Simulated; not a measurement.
Computed results, one entry a study.

```cif
data_alcl2f
_symmetry_space_group_name_H-M 'C2/m'
_symmetry_Int_Tables_number 12
_cell_length_a 5.9252
_cell_length_b 9.2465
_cell_length_c 6.4260
_cell_angle_alpha 90.000
_cell_angle_beta 107.012
_cell_angle_gamma 90.000
_cell_volume 336.66
loop_
_atom_site_label
_atom_site_type_symbol
_atom_site_symmetry_multiplicity
_atom_site_Wyckoff_symbol
_atom_site_fract_x
_atom_site_fract_y
_atom_site_fract_z
_atom_site_occupancy
Cl1 Cl 8 j 0.24546 0.82067 0.77919 1
Al1 Al 4 g 0.50000 0.34352 0.00000 1
F1 F 4 i 0.84412 0.00000 0.84595 1
_calc_subject 'AlCl2F, from a guessed structure to a relaxed one'
_calc_method 'DFT, r2SCAN, plane-wave PAW, files of the set soft_1, scalar-relativistic, no spin, cell and ions relaxed at zero pressure; PAW set soft_1'
_calc_program 'unnamed code'
_calc_settings 'cutoff 500 eV, 6×6×5 k-mesh, Fermi-Dirac occupations, smearing width 0.05 eV, PAW set soft 1'
_calc_cost '1 run, 29 s in all on 4 threads of AMD EPYC 9B45 (Zen 5), shared host (the runs of this entry)'
_calc_space_group_relaxed 'C2/m'
_calc_conventional_cell 'a = 5.925, b = 9.247, c = 6.426 Å; α = 90.0°, β = 107.0°, γ = 90.0°'
_calc_volume_per_atom '21.04 Å³ (guess 17.36)'
```

[Logs are printed without paths, hosts, clocks, repeated set-up lines and the standing remarks that a program may print on its own settings, such as how far it seeks lower states.]

[Hosts, paths, dates, database ids (printed as entryN), source tags and the programs' standing remarks are cut or masked in the printed files.]
